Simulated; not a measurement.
# SiO2 (P4_2/mnm): V_Si, q = −1

Wanted: the geometry of V_Si at charge −1 in SiO2 (P4_2/mnm), and the states that it brings. We take a cell of 96 host atoms with 1 Si taken out.

Program: an electronic-structure code. Level of theory: plane-wave PAW DFT, r2SCAN; relaxation and single points of a defect supercell at fixed charge in a uniform background. Results are calculated unless marked as measured.

**1. The starting structure**

The cell holds 95 atoms: 31 Si and 64 O. Its edges and angles: a = 9.926 Å, b = 9.926 Å, c = 11.836 Å, α = 53.4°, β = 53.4°, γ = 73.2°. It derives from SiO2 (space group P4_2/mnm). Nearest the centre at fractional (0.500, 0.500, 0.500): O24 at 1.76 Å, O22 at 1.76 Å, O83 at 1.76 Å, O81 at 1.76 Å, O88 at 1.81 Å, O79 at 1.81 Å, Si74 at 2.67 Å, Si14 at 2.67 Å. The cell carries charge −1.

The host's dielectric constants go in as inputs: (3.41, 3.41, 3.58) for the electrons alone, (11.60, 11.60, 9.01) with the ions, computed on the host (DFPT, PBEsol, on the r2SCAN cell), and a cell off the functional's own equilibrium shifts the ionic part.

The cell's shortest repeat is 9.9 Å.

The run is spin-polarised, with the moment locked to 1 μB.

**2. Relaxation, r2SCAN**

Each atom starts 0.05 Å or so off its site in a random direction: a symmetric start keeps its symmetry, and would miss off-centre moves and Jahn–Teller distortions. Forces are taken at one point at (¼, ¼, ¼). The cell holds 1 electron more than the neutral one, with a uniform background that keeps it neutral on the whole. The electron count is odd, so at least one spin is unpaired; this run locks the moment at 1 μB.

File qm1_M1.relax/input.yaml:

```yaml
crystal:
  lattice:
    - [0.0, 8.36959071, 5.3368095]
    - [8.36959071, 0.0, 5.3368095]
    - [8.36959071, 8.36959071, 0.0]
  atoms:
    - { symbol: Si, position: [0.0, 0.0, 0.0] }
    - { symbol: Si, position: [0.25, 0.25, 0.25] }
[... 1 atom line left out ...]
    - { symbol: Si, position: [0.375, 0.375, 0.375] }
[... 9 atom lines left out ...]
    - { symbol: Si, position: [0.25, 0.25, 0.75] }
[... 1 atom line left out ...]
    - { symbol: Si, position: [0.375, 0.375, 0.875] }
[... 1 atom line left out ...]
    - { symbol: O, position: [0.25, 0.25, 0.90305167] }
[... 1 atom line left out ...]
    - { symbol: O, position: [0.25, 0.25, 0.59694833] }
    - { symbol: O, position: [0.02805167, 0.22194833, 0.875] }
    - { symbol: O, position: [0.27805167, 0.47194833, 0.625] }
    - { symbol: O, position: [0.22194833, 0.02805167, 0.875] }
    - { symbol: O, position: [0.47194833, 0.27805167, 0.625] }
[... 3 atom lines left out ...]
    - { symbol: Si, position: [0.375, 0.875, 0.375] }
    - { symbol: O, position: [0.0, 0.5, 0.15305167] }
    - { symbol: O, position: [0.25, 0.75, 0.40305167] }
    - { symbol: O, position: [0.0, 0.5, 0.34694833] }
[... 3 atom lines left out ...]
    - { symbol: O, position: [0.22194833, 0.52805167, 0.375] }
    - { symbol: O, position: [0.47194833, 0.77805167, 0.125] }
[... 2 atom lines left out ...]
    - { symbol: Si, position: [0.125, 0.625, 0.625] }
[... 1 atom line left out ...]
    - { symbol: O, position: [0.0, 0.5, 0.65305167] }
[... 1 atom line left out ...]
    - { symbol: O, position: [0.0, 0.5, 0.84694833] }
    - { symbol: O, position: [0.25, 0.75, 0.59694833] }
[... 2 atom lines left out ...]
    - { symbol: O, position: [0.22194833, 0.52805167, 0.875] }
    - { symbol: O, position: [0.47194833, 0.77805167, 0.625] }
[... 3 atom lines left out ...]
    - { symbol: Si, position: [0.875, 0.375, 0.375] }
    - { symbol: O, position: [0.5, 0.0, 0.15305167] }
    - { symbol: O, position: [0.75, 0.25, 0.40305167] }
    - { symbol: O, position: [0.5, 0.0, 0.34694833] }
[... 1 atom line left out ...]
    - { symbol: O, position: [0.52805167, 0.22194833, 0.375] }
    - { symbol: O, position: [0.77805167, 0.47194833, 0.125] }
[... 4 atom lines left out ...]
    - { symbol: Si, position: [0.625, 0.125, 0.625] }
[... 1 atom line left out ...]
    - { symbol: O, position: [0.5, 0.0, 0.65305167] }
[... 1 atom line left out ...]
    - { symbol: O, position: [0.5, 0.0, 0.84694833] }
    - { symbol: O, position: [0.75, 0.25, 0.59694833] }
    - { symbol: O, position: [0.52805167, 0.22194833, 0.875] }
    - { symbol: O, position: [0.77805167, 0.47194833, 0.625] }
[... 3 atom lines left out ...]
    - { symbol: Si, position: [0.75, 0.75, 0.25] }
    - { symbol: Si, position: [0.625, 0.625, 0.125] }
[... 1 atom line left out ...]
    - { symbol: O, position: [0.5, 0.5, 0.15305167] }
    - { symbol: O, position: [0.75, 0.75, 0.40305167] }
    - { symbol: O, position: [0.5, 0.5, 0.34694833] }
    - { symbol: O, position: [0.75, 0.75, 0.09694833] }
    - { symbol: O, position: [0.52805167, 0.72194833, 0.375] }
    - { symbol: O, position: [0.77805167, 0.97194833, 0.125] }
    - { symbol: O, position: [0.72194833, 0.52805167, 0.375] }
[... 2 atom lines left out ...]
    - { symbol: Si, position: [0.625, 0.625, 0.625] }
[... 1 atom line left out ...]
    - { symbol: O, position: [0.5, 0.5, 0.65305167] }
[... 1 atom line left out ...]
    - { symbol: O, position: [0.5, 0.5, 0.84694833] }
[... 4 atom lines left out ...]
    - { symbol: O, position: [0.97194833, 0.77805167, 0.625] }
  host:
    repeats: [2, 2, 2]
    atoms:
      - { symbol: Si, position: [0.0, 0.0, 0.0] }
      - { symbol: Si, position: [0.5, 0.5, 0.5] }
      # ... 10 more atoms of the perfect host
total_charge: -1
basis:
  ecutwfc: 500
  xc_grid: 2
hamiltonian:
  xc: r2scan
  pseudopotentials: { kind: paw, paw: { folder: soft_1 } }
kpoints:
  mp_grid: { grid: [1, 1, 1], shift: [0.25, 0.25, 0.25] }
magnetization:
  spin_polarized: true
  initial_magnetization: 1
  spin_locking: { lock_magnetization: hard }
scf:
  occupations: { method: fixed }
  max_iter: 80
output:
  forces: true
  charged_corrections:
    epsilon: [3.41, 3.41, 3.58]
    static_epsilon: [11.6, 11.6, 9.01]
    defect_position: [0.5, 0.5, 0.5]
relax:
  f_tol: 0.02
  max_steps: 80
  random_displacement: { amplitude: 0.05, seed: 6321 }
checkpoint:
  write: "../qm1_M1.relax.run"
  compress: false
  write_wavefunctions: true
  write_every: 100000
```

The run is started by

```console
$ dft run input.yaml --threads 4 --pin off --max-ram 15073MiB --backend cpu --events-out ev --progress --plain --runs-dir out
```

Numbers of over 12 decimals in the logs are rounded to 6 here.

What it wrote:

```text
[... repeated set-up lines and file paths are left out, and long positions are rounded to six places ...]
Warning: This run holds its total moment fixed (magnetization.spin_locking.lock_magnetization: hard) and mixes its density by anderson or broyden (scf.mixing.algorithm, typed or taken by auto). [...]
Engine: dft, aarch64-unknown-linux-gnu
Pseudopotentials: kind: paw
Pseudopotential: Si, paw, valence charge 4, recommended cutoff 500 eV (meta_gga), soft_1/Si.paw
Pseudopotential: O, paw, valence charge 6, recommended cutoff 500 eV (meta_gga), soft_1/O.paw
Functional definition: r2SCAN
  parameter k0 = 0.174
  parameter k1 = 0.065
  parameter a1 = 4.9479
  exchange = r2scan_x(k0 = k0, k1 = k1, a1 = a1)
  correlation = r2scan_c
Crystal: 95 atoms, lattice volume = 747.688 Å³
Basis set: ecut = 500 eV, 18959 PW (Γ), exchange–correlation on 150×150×180 points (8 copies of the dense FFT grid, shifted against one another)
Bands: 350, of which v1, the nominal top of the filled ones, is band 255 counted from 1 (254 counted from 0)
Symmetry: 1 space group operations
k-points: 1
Non-local potential: Si, projectors of the file, l = 0: 2, l = 1: 2, l = 2: 1
Non-local potential: O, projectors of the file, l = 0: 2, l = 1: 2, l = 2: 1
PAW form: soft (Blöchl's): semilocal exchange-correlation on the pseudo side does not see the compensation charge
PAW frozen core: Si, regenerated for the run's functional (the file was generated under x = pbe(κ = 0.804, μ = 0.219515), c = pbe(β = 0.066725))
PAW frozen core: O, regenerated for the run's functional (the file was generated under x = pbe(κ = 0.804, μ = 0.219515), c = pbe(β = 0.066725))
PAW one-centre angular grid: Si, 302 points (default); XC on 160 Gauss nodes
PAW one-centre angular grid: O, 302 points (default); XC on 160 Gauss nodes
Initial density: superposition of atomic densities (chi_scale 0.1, normalization cell, long waves kept (reshape's long-wave potential 0.30 eV rms))
Starting moments: Σ|m| = 1 μB on 95 of 95 sites
Initial wavefunctions: pseudopotential atomic-orbital guess
Functional: x = r2scan, c = r2scan; τ floored in thin density (d = 2e-4 eV/Å³)
SCF iter   1: F=—  HF=-56295.084179 eV  |F-HF|=—  |Δ(HF+E_count)|=         —  Δρ=7.33e-2 (↑7.18e-2 ↓7.33e-2)  dr2=1.34e2  dr2_τ=4.36e0  dr2_m=4.21e-1  M=1.000 μB ∫|m|=1.030 μB  β_m=1.20  ethr=3.10e-3  ⟨swp⟩=6.0  Hψ=2630  notcnv=0  defer=186
preconditioner: auto → Resta (q_TF=auto, 2.559 Å⁻¹)  ε∞=3.2  [insulator: Δε(μ)=0.031 eV  Ē_g=20.706 eV  n_scr=200 (ndim 8)  ℏωp=30.6 eV  f_vac=0.000  ε∞_Penn≈3.2]
spin=Collinear: Resta preconditioning applied to the charge; magnetization (m = ρ↑ − ρ↓) channel mixes plain (no charge-response kernel on spin).
SCF iter   2: F=—  HF=-56281.012355 eV  |F-HF|=—  |Δ(HF+E_count)|=    1.41e1  Δρ=4.79e-2 (↑4.13e-2 ↓4.79e-2)  dr2=5.33e1  dr2_τ=7.76e-1  dr2_m=7.45e-1  M=1.000 μB ∫|m|=1.191 μB  β_m=1.20  ethr=3.10e-3  ⟨swp⟩=3.0  Hψ=1222  notcnv=0  defer=187  κ⁻¹=1.0e0(r=1)
SCF iter   3: F=—  HF=-56279.667088 eV  |F-HF|=—  |Δ(HF+E_count)|=    1.35e0  Δρ=3.88e-2 (↑3.12e-2 ↓3.88e-2)  dr2=3.50e1  dr2_τ=5.62e-1  dr2_m=7.36e-1  M=1.000 μB ∫|m|=1.206 μB  β_m=1.20  ethr=3.10e-3  ⟨swp⟩=3.0  Hψ=940  notcnv=0  defer=187  κ⁻¹=4.1e-1(r=2)
SCF iter   4: F=—  HF=-56280.743198 eV  |F-HF|=—  |Δ(HF+E_count)|=    1.08e0  Δρ=3.69e-2 (↑2.68e-2 ↓3.69e-2)  dr2=3.13e1  dr2_τ=6.02e-1  dr2_m=6.54e-1  M=1.000 μB ∫|m|=1.210 μB  β_m=1.20  ethr=3.10e-3  ⟨swp⟩=3.0  Hψ=1125  notcnv=0  defer=186  κ⁻¹=2.9e-1(r=3)
SCF iter   5: F=—  HF=-56279.896689 eV  |F-HF|=—  |Δ(HF+E_count)|=   8.47e-1  Δρ=2.27e-2 (↑1.72e-2 ↓2.27e-2)  dr2=8.51e0  dr2_τ=1.30e-1  dr2_m=2.01e-1  M=1.000 μB ∫|m|=1.298 μB  β_m=1.20  ethr=3.10e-3  ⟨swp⟩=2.0  Hψ=914  notcnv=0  defer=187  κ⁻¹=4.4e-2(r=4)
SCF iter   6: F=—  HF=-56279.653179 eV  |F-HF|=—  |Δ(HF+E_count)|=   2.44e-1  Δρ=1.70e-2 (↑1.38e-2 ↓1.70e-2)  dr2=3.89e0  dr2_τ=6.58e-2  dr2_m=8.89e-2  M=1.000 μB ∫|m|=1.436 μB  β_m=1.20  ethr=1.67e-3  ⟨swp⟩=2.0  Hψ=719  notcnv=0  defer=186  κ⁻¹=3.0e-3(r=5)
SCF iter   7: F=—  HF=-56279.876648 eV  |F-HF|=—  |Δ(HF+E_count)|=   2.23e-1  Δρ=1.39e-2 (↑1.01e-2 ↓1.39e-2)  dr2=2.22e0  dr2_τ=6.54e-2  dr2_m=2.74e-1  M=1.000 μB ∫|m|=2.009 μB  β_m=1.20  ethr=7.65e-4  ⟨swp⟩=2.5  Hψ=918  notcnv=0  defer=187  κ⁻¹=3.0e-3(r=6)
SCF iter   8: F=—  HF=-56280.098979 eV  |F-HF|=—  |Δ(HF+E_count)|=   2.22e-1  Δρ=1.22e-2 (↑9.53e-3 ↓1.22e-2)  dr2=1.96e0  dr2_τ=4.49e-2  dr2_m=2.99e-1  M=1.000 μB ∫|m|=2.373 μB  β_m=1.20  ethr=4.36e-4  ⟨swp⟩=2.0  Hψ=916  notcnv=0  defer=187  κ⁻¹=1.9e-3(r=7)
SCF iter   9: F=—  HF=-56280.232692 eV  |F-HF|=—  |Δ(HF+E_count)|=   1.34e-1  Δρ=1.19e-2 (↑8.80e-3 ↓1.19e-2)  dr2=1.87e0  dr2_τ=3.96e-2  dr2_m=2.76e-1  M=1.000 μB ∫|m|=2.638 μB  β_m=1.20  ethr=3.85e-4  ⟨swp⟩=2.0  Hψ=918  notcnv=0  defer=187  κ⁻¹=3.5e-4(r=8)
SCF iter  10: F=—  HF=-56280.280100 eV  |F-HF|=—  |Δ(HF+E_count)|=   4.74e-2  Δρ=9.80e-3 (↑7.18e-3 ↓9.80e-3)  dr2=1.36e0  dr2_τ=2.40e-2  dr2_m=1.48e-1  M=1.000 μB ∫|m|=2.713 μB  β_m=1.20  ethr=3.67e-4  ⟨swp⟩=2.0  Hψ=919  notcnv=0  defer=184  κ⁻¹=3.7e-4(r=8)
SCF iter  11: F=—  HF=-56280.260368 eV  |F-HF|=—  |Δ(HF+E_count)|=   1.97e-2  Δρ=7.13e-3 (↑6.47e-3 ↓7.13e-3)  dr2=7.93e-1  dr2_τ=1.10e-2  dr2_m=5.40e-2  M=1.000 μB ∫|m|=2.813 μB  β_m=1.20  ethr=2.66e-4  ⟨swp⟩=2.0  Hψ=918  notcnv=0  defer=185  κ⁻¹=6.3e-4(r=8)
SCF iter  12: F=—  HF=-56280.324303 eV  |F-HF|=—  |Δ(HF+E_count)|=   6.39e-2  Δρ=6.26e-3 (↑5.01e-3 ↓6.26e-3)  dr2=4.70e-1  dr2_τ=7.35e-3  dr2_m=3.84e-2  M=1.000 μB ∫|m|=2.903 μB  β_m=1.20  ethr=1.56e-4  ⟨swp⟩=2.0  Hψ=919  notcnv=0  defer=186  κ⁻¹=5.5e-4(r=8)
SCF iter  13: F=—  HF=-56280.425708 eV  |F-HF|=—  |Δ(HF+E_count)|=   1.01e-1  Δρ=6.99e-3 (↑3.26e-3 ↓6.99e-3)  dr2=5.21e-1  dr2_τ=8.74e-3  dr2_m=6.75e-2  M=1.000 μB ∫|m|=2.928 μB  β_m=1.20  ethr=9.23e-5  ⟨swp⟩=3.0  Hψ=922  notcnv=0  defer=187  κ⁻¹=1.7e-3(r=8)
SCF iter  14: F=—  HF=-56280.446691 eV  |F-HF|=—  |Δ(HF+E_count)|=   2.10e-2  Δρ=6.40e-3 (↑2.83e-3 ↓6.40e-3)  dr2=4.54e-1  dr2_τ=7.67e-3  dr2_m=5.87e-2  M=1.000 μB ∫|m|=2.968 μB  β_m=1.20  ethr=9.23e-5  ⟨swp⟩=2.0  Hψ=1107  notcnv=0  defer=187  κ⁻¹=1.8e-3(r=8)
SCF iter  15: F=—  HF=-56280.485423 eV  |F-HF|=—  |Δ(HF+E_count)|=   3.87e-2  Δρ=4.08e-3 (↑2.15e-3 ↓4.08e-3)  dr2=1.71e-1  dr2_τ=3.77e-3  dr2_m=2.61e-2  M=1.000 μB ∫|m|=2.937 μB  β_m=1.20  ethr=8.93e-5  ⟨swp⟩=2.5  Hψ=919  notcnv=0  defer=187  κ⁻¹=6.5e-3(r=8)
SCF iter  16: F=—  HF=-56280.500747 eV  |F-HF|=—  |Δ(HF+E_count)|=   1.53e-2  Δρ=2.16e-3 (↑1.40e-3 ↓2.16e-3)  dr2=3.36e-2  dr2_τ=7.50e-4  dr2_m=7.03e-3  M=1.000 μB ∫|m|=2.948 μB  β_m=1.20  ethr=3.36e-5  ⟨swp⟩=2.5  Hψ=921  notcnv=0  defer=187  κ⁻¹=4.9e-3(r=8)
[...]
SCF iter   6: F=—  HF=-56285.354389 eV  |F-HF|=—  |Δ(HF+E_count)|=   1.13e-6  Δρ=1.78e-5 (↑8.68e-6 ↓1.78e-5)  dr2=3.49e-6  dr2_τ=6.00e-8  dr2_m=3.81e-7  M=1.000 μB ∫|m|=2.482 μB  β_m=1.20  ethr=9.60e-10  ⟨swp⟩=2.0  Hψ=935  notcnv=0  defer=181  κ⁻¹=2.7e-3(r=5)
SCF iter   7: F=—  HF=-56285.354390 eV  |F-HF|=—  |Δ(HF+E_count)|=   4.45e-7  Δρ=1.19e-5 (↑5.18e-6 ↓1.19e-5)  dr2=1.70e-6  dr2_τ=2.63e-8  dr2_m=1.82e-7  M=1.000 μB ∫|m|=2.482 μB  β_m=1.20  ethr=6.85e-10  ⟨swp⟩=2.0  Hψ=937  notcnv=0  defer=181  κ⁻¹=4.7e-4(r=6)
SCF iter   8: F=—  HF=-56285.354390 eV  |F-HF|=—  |Δ(HF+E_count)|=   1.30e-7  Δρ=4.32e-6 (↑4.22e-6 ↓4.32e-6)  dr2=3.11e-7  dr2_τ=4.02e-9  dr2_m=1.89e-8  M=1.000 μB ∫|m|=2.482 μB  β_m=1.20  ethr=3.35e-10  ⟨swp⟩=2.0  Hψ=936  notcnv=0  defer=181  κ⁻¹=1.1e-4(r=7)
SCF iter   9: F=—  HF=-56285.354390 eV  |F-HF|=—  |Δ(HF+E_count)|=   4.06e-8  Δρ=3.80e-6 (↑2.87e-6 ↓3.80e-6)  dr2=1.83e-7  dr2_τ=2.45e-9  dr2_m=1.08e-8  M=1.000 μB ∫|m|=2.482 μB  β_m=1.20  ethr=6.10e-11  ⟨swp⟩=2.0  Hψ=936  notcnv=0  defer=181  κ⁻¹=4.2e-5(r=8)
SCF iter  10: F=—  HF=-56285.354390 eV  |F-HF|=—  |Δ(HF+E_count)|=   5.12e-8  Δρ=2.27e-6 (↑2.27e-6 ↓2.01e-6)  dr2=7.46e-8  dr2_τ=1.38e-9  dr2_m=7.10e-9  M=1.000 μB ∫|m|=2.482 μB  β_m=1.20  ethr=1.96e-11  ⟨swp⟩=3.0  Hψ=2194  notcnv=0  κ⁻¹=5.3e-5(r=8)
SCF iter  11: F=-56285.354390 eV  HF=-56285.354390 eV  |F-HF|=2.84e-10  |Δ(HF+E_count)|=   1.27e-8  Δρ=1.19e-6 (↑7.48e-7 ↓1.19e-6)  dr2=1.45e-8  dr2_τ=1.85e-10  dr2_m=9.98e-10  M=1.000 μB ∫|m|=2.482 μB  ethr=1.47e-11  ⟨swp⟩=4.0  Hψ=1639  notcnv=0
SCF 17 converged in 11 iterations: F = -56285.354390 eV  dr2 = 1.45e-8
relax step  17: F+E_penalty+E_count = -56285.35439004 eV  Δ(F+E_penalty+E_count) = -6.316e-5 eV  max|allowed force component| = 1.115e-2 eV/Å  Δτ_max = 0.0011 Å  (11 SCF iters, accepted)
NSCF: frozen V_eff on 1 k-points
the band table was solved once a step of the walk had ended and its energy, with any forces and stress, was formed, with the checks that follow a solve (3630 applications of the Hamiltonian). They found nothing against the state; [...]
iter 1 solved again at ethr=2.82e-12 eV; its pass at ethr=3.10e-3 eV (dr2=1.44e-8 eV) is discarded
SCF iter   1: F=—  HF=-56285.354390 eV  |F-HF|=—  |Δ(HF+E_count)|=         —  Δρ=1.19e-6 (↑7.47e-7 ↓1.19e-6)  dr2=1.45e-8  dr2_τ=1.85e-10  dr2_m=9.99e-10  M=1.000 μB ∫|m|=2.482 μB  β_m=1.20  ethr=2.82e-12  ⟨swp⟩=2.5  Hψ=2455  notcnv=0
SCF iter   2: F=-56285.354390 eV  HF=-56285.354390 eV  |F-HF|=1.99e-9  |Δ(HF+E_count)|=   1.56e-9  Δρ=8.28e-7 (↑6.90e-7 ↓8.28e-7)  dr2=7.97e-9  dr2_τ=7.40e-11  dr2_m=2.78e-10  M=1.000 μB ∫|m|=2.482 μB  ethr=2.82e-12  ⟨swp⟩=3.0  Hψ=1233  notcnv=0
SCF 18 converged in 2 iterations: F = -56285.354390 eV  dr2 = 7.97e-9
NSCF: frozen V_eff on 1 k-points
the band table was solved once a step of the walk had ended and its energy, with any forces and stress, was formed, with the checks that follow a solve (2294 applications of the Hamiltonian). They found nothing against the state; [...]
SCF converged after 2 iterations
Stability not checked: this state was not tested for a lower state beside it, because the mixer in use, unlike msr1, does not test its closes by its own steps (another_mixer; see scf.mixing.algorithm and scf.lower_state_search)
Magnetization: 1.0000 μB (255.0000 up, 254.0000 down)
Absolute magnetization: 2.4910 μB (∫|ρ↑−ρ↓|, with the PAW one-centre terms)
Spin contamination: 0.6347 ħ² per cell (⟨S²⟩ above its minimum at these occupations)
Per-site moments (μB) at R_I (Å): [(-0.000142783, 0.721842), (-8.624392716561701e-5, 0.723677), (0.000100572, 0.724252), [... 92 left out ...]
Free energy (F): -56285.354390 eV
Harris-Foulkes:  -56285.354390 eV  (|F-HF|=1.99e-9)
Internal energy: -56285.354390 eV  (E = F + TS)
E sigma→0 (E₀):  -56285.354390 eV
Fermi energy:    9.483999 (↑ 9.483999, ↓ 9.477899) eV
--- Per-component energies (eV) ---
  E_band       = 512.017670
  E_kinetic    = 12649.962961
  E_local      = -19654.674703  (includes V_loc(G=0)·N_el)
  E_nonlocal   = 3914.751351
  E_hartree    = 7215.758463
  E_xc         = -6302.506700
  E_vxc        = -8310.309518  (∫ρ·V_xc dr)
  E_paw        = -26677.485498  (= ΣΔE_a)
  E_vpaw       = -3015.677367  (= ΣTr[D̂ρ^β])
  E_aug_tail   = 0.019973  (compensation charges beyond the density's cutoff)
  E_vtau       = 496.428074  (kinetic-family band-sum trace: ∫τ·v_τ [+ j·A + Jᵃ·Aᵃ] dr)
  E_ewald      = -27426.766581
  E_core_change = -4.413658  (= ΣΔE_core)
  E_smearing   = -0.000000  (= −TS)
  E_closure    = -0.000000  (closes the sum)
  E_deformation_potential = -18.868994  (in the stress; not in F)
  Σ components = -56285.354390   (vs F -56285.354390, Δ=0.00e0)
--- Forces (eV/Å), atoms counted from 1 ---
  atom   1  Si     0.00028979    -0.00041847    -0.00137522
  atom   2  Si    -0.00100591     0.00011016     0.00178420
  [... 11 atoms left out ...]
  atom  14  Si    -0.00153818     0.00139339    -0.00198982
  [... 7 atoms left out ...]
  atom  22  O      0.00152910     0.00113801    -0.00059156
  [... 1 atom left out ...]
  atom  24  O     -0.00313083    -0.00000104     0.00141835
  [... 5 atoms left out ...]
  atom  30  O      0.00134365     0.00228369     0.00133076
  [... 23 atoms left out ...]
  atom  54  O      0.00076409     0.00060961     0.00109913
  [... 19 atoms left out ...]
  atom  74  Si     0.00225133    -0.00501008     0.00402310
  [... 4 atoms left out ...]
  atom  79  O      0.00126081     0.00117391    -0.00155168
  [... 1 atom left out ...]
  atom  81  O      0.00303792    -0.00146802    -0.00171414
  [... 1 atom left out ...]
  atom  83  O     -0.01116087     0.00889526    -0.00693827
  [... 4 atoms left out ...]
  atom  88  O     -0.00078225    -0.00083051     0.00097787
  [... 7 atoms left out ...]
  max |Σ_I F_I| component: 1.73e-3 eV/Å
--- Charged-cell corrections in eV (Makov–Payne, q = -1.000 e, ε = [11.600, 11.600, 9.010]) ---
  F (periodic)     = -56285.354390  (uncorrected; the corrections below are reported, never added to it)
  E_corr1          = +0.214881  (monopole, q²α_M/2ε̄L, of the cell on which ε is isotropic)
  F Makov-Payne    = -56285.139509  (F + E_corr1; no measured alignment; for a localised charge, not one spread in a band: unchecked)
  no potential alignment in this run, which stands beside a crystal: run the host's input off dft write-host-input, and read the two finished runs by dft place-levels (neither reads a slab, a wire or a sheet, whose cell leaves a vacuum)
--- Band table (eV) ---
  k-point 0 ↑: bands = ["-13.7051", "-13.0237", "-12.9002", "-12.8100", [... 342 left out ...] "23.6621", "23.7293", "23.7751", "23.8437"]
  k-point 0 ↓: bands = ["-13.6937", "-13.0137", "-12.8884", "-12.7929", [... 342 left out ...] "23.6680", "23.7328", "23.7795", "23.8494"]
--- Relaxed structure (17 steps of the walk, 12 accepted, 0 SCFs on fresh bases) ---
  F+E_penalty+E_count = -56285.35439004 eV   max|allowed force component| = 1.115e-2 eV/Å
  atoms:
    - { symbol: Si, position: [0.000713, 0.000496, -0.000680] }
    - { symbol: Si, position: [0.249299, 0.250243, 0.250076] }
    [... 11 atoms left out ...]
    - { symbol: Si, position: [0.259318, 0.258845, 0.740515] }
    [... 7 atoms left out ...]
    - { symbol: O, position: [0.261185, 0.469421, 0.635380] }
    [... 1 atom left out ...]
    - { symbol: O, position: [0.469307, 0.261648, 0.633494] }
    [... 5 atoms left out ...]
    - { symbol: O, position: [0.248370, 0.750743, 0.403205] }
    [... 23 atoms left out ...]
    - { symbol: O, position: [0.750534, 0.249749, 0.402511] }
    [... 19 atoms left out ...]
    - { symbol: Si, position: [0.745805, 0.740992, 0.256815] }
    [... 4 atoms left out ...]
    - { symbol: O, position: [0.499947, 0.498743, 0.340828] }
    [... 1 atom left out ...]
    - { symbol: O, position: [0.532641, 0.741699, 0.358152] }
    [... 1 atom left out ...]
    - { symbol: O, position: [0.738536, 0.532451, 0.365711] }
    [... 4 atoms left out ...]
    - { symbol: O, position: [0.500393, 0.500915, 0.658587] }
    [... 7 atoms left out ...]
```

It took 17 min on 4 threads of Arm Neoverse V2, shared host; peak memory 4.1 GiB.

(Part 1 of 2 ends here.)

[Logs are printed without paths, hosts, clocks, repeated set-up lines and the standing remarks that a program may print on its own settings, such as how far it seeks lower states.]

[Hosts, paths, dates, database ids (printed as entryN), source tags and the programs' standing remarks are cut or masked in the printed files.]

[A defect's name tells the site on which it was built; relaxed atoms can leave that site.]

[For some hosts the program warned that the k-mesh of the response run may be too coarse for force constants and the static dielectric constant; such warnings are not shown here.]
